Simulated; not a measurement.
Rows from a G0W0 calculation on MoSSe/MoSSe (bilayer of trigonal-prismatic sheets) (G0W0 on PBE, plane waves, PAW; PAW set soft_1; 6×6×1 mesh, 223 empty bands, screening to 41 eV, PAW set soft_1 files), in eV. Spin-orbit coupling is left out.

| row | k | band | start | Σx | Σc at the solution | Vxc |
| --- | --- | --- | --- | --- | --- | --- |
| A | (0.167, 0.167, 0.000) | c2 | -3.393 | -13.824 | -3.430 | -18.133 |
| B | Γ | c1 | -2.463 | -13.870 | -3.645 | -18.461 |
| C | Γ | v2 | -5.649 | -18.664 | 1.327 | -17.652 |
| D | Γ | v1 | -4.486 | -19.330 | 1.131 | -18.618 |
| E | (0.167, 0.167, 0.000) | v1 | -5.803 | -19.404 | 1.767 | -17.955 |
| F | (0.167, 0.167, 0.000) | c1 | -3.654 | -13.476 | -3.296 | -17.578 |

Give the quasiparticle energies and the shift of each level.

The quasiparticle equation reads E = start + Σx + Σc(E) − Vxc.

| row | E (eV) | shift (eV) |
| --- | --- | --- |
| A | -2.515 | +0.878 |
| B | -1.518 | +0.945 |
| C | -5.333 | +0.315 |
| D | -4.067 | +0.419 |
| E | -5.486 | +0.317 |
| F | -2.847 | +0.806 |

The gap over the computed points goes from 0.83 eV to 1.22 eV.

Limits: not at the basis limit; coarse mesh for a sheet; no spin-orbit coupling.

Measured cost: 1.9 min on 4 threads of Intel Xeon Platinum 8375C at 2.90GHz (Ice Lake), shared host (G0W0, PBE, MoSeS, 6 atoms, k-mesh 6×6×1, cutoff 420 eV, 223 empty bands, screening cutoff 41 eV, contour deformation).

[Runs of the session that timed out or met a known fault of the program may be left out.]

[Cells called generated may have been cut or substituted from an entry of the Crystallography Open Database or the Materials Project.]

[Hosts, paths, dates, database ids (printed as entryN), source tags and the programs' standing remarks are cut or masked in the printed files.]
